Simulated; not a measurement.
Entries from a set of simulations; values are calculated unless marked as measured.

```
! title: Co(0001) film of 4 layers: electron–phonon coupling and resistivity
! method: DFT LDA, scalar-relativistic, plane waves, PAW
! program: unnamed code
! settings of one run: cutoff 420 eV, 12×12×1 k-mesh, Gaussian occupations, smearing width 0.15 eV, collinear spin, 18×18×1 scattering mesh, 3×3×1 q-mesh, starting moments 1.8 1.71 1.71 1.8 μB
! cost: 7 runs, 54 min in all on 4 threads of Arm Neoverse V2, shared host (the runs of this entry)
! notes: The run is spin-polarised, with a total moment of 6.25 μB a cell (absolute 6.63). Values taken over the cell’s volume include its vacuum. The program’s warnings: eigensolver not converged and symmetry narrowed by fft grid. The structure is a hand-built model. By the run’s own test, which takes the component that moves most, the resistivity at 300 K moves by 9 % between its two finest scattering meshes, so it is not converged. In the run quoted no mode is imaginary at the wavevectors of the 3×3×1 mesh; wavevectors off that mesh are interpolated. Only scattering by harmonic phonons counts; [rest of the remark cut]
! run: LDA, q 3×3×1, k 12×12×1, scattering 18×18×1
! coupling constant λ: spin up: 0.0699; spin down: 0.521
! log mean phonon energy ħω_log: spin up: 20.7 meV; spin down: 22.5 meV
! states at the Fermi level: spin up: 0.616 states/eV/spin/cell; spin down: 2.73 states/eV/spin/cell
! sheet resistance at 300 K: 27.3 Ω per square
! change between its two finest scattering meshes: λ 6 %, resistivity at 300 K 9 %
! time of that run: 36 min
CELL_PARAMETERS angstrom
2.39429 0.00000 0.00000
-1.19715 2.07351 0.00000
0.00000 0.00000 36.06878
ATOMIC_POSITIONS crystal
Co 0.33333 0.66667 0.15622
Co 0.66667 0.33333 0.20950
Co 0.33333 0.66667 0.26555
Co 0.66667 0.33333 0.31883
```

[Logs are printed without paths, hosts, clocks, repeated set-up lines and the standing remarks that a program may print on its own settings, such as how far it seeks lower states.]

[Hosts, paths, dates, database ids (printed as entryN), source tags and the programs' standing remarks are cut or masked in the printed files.]
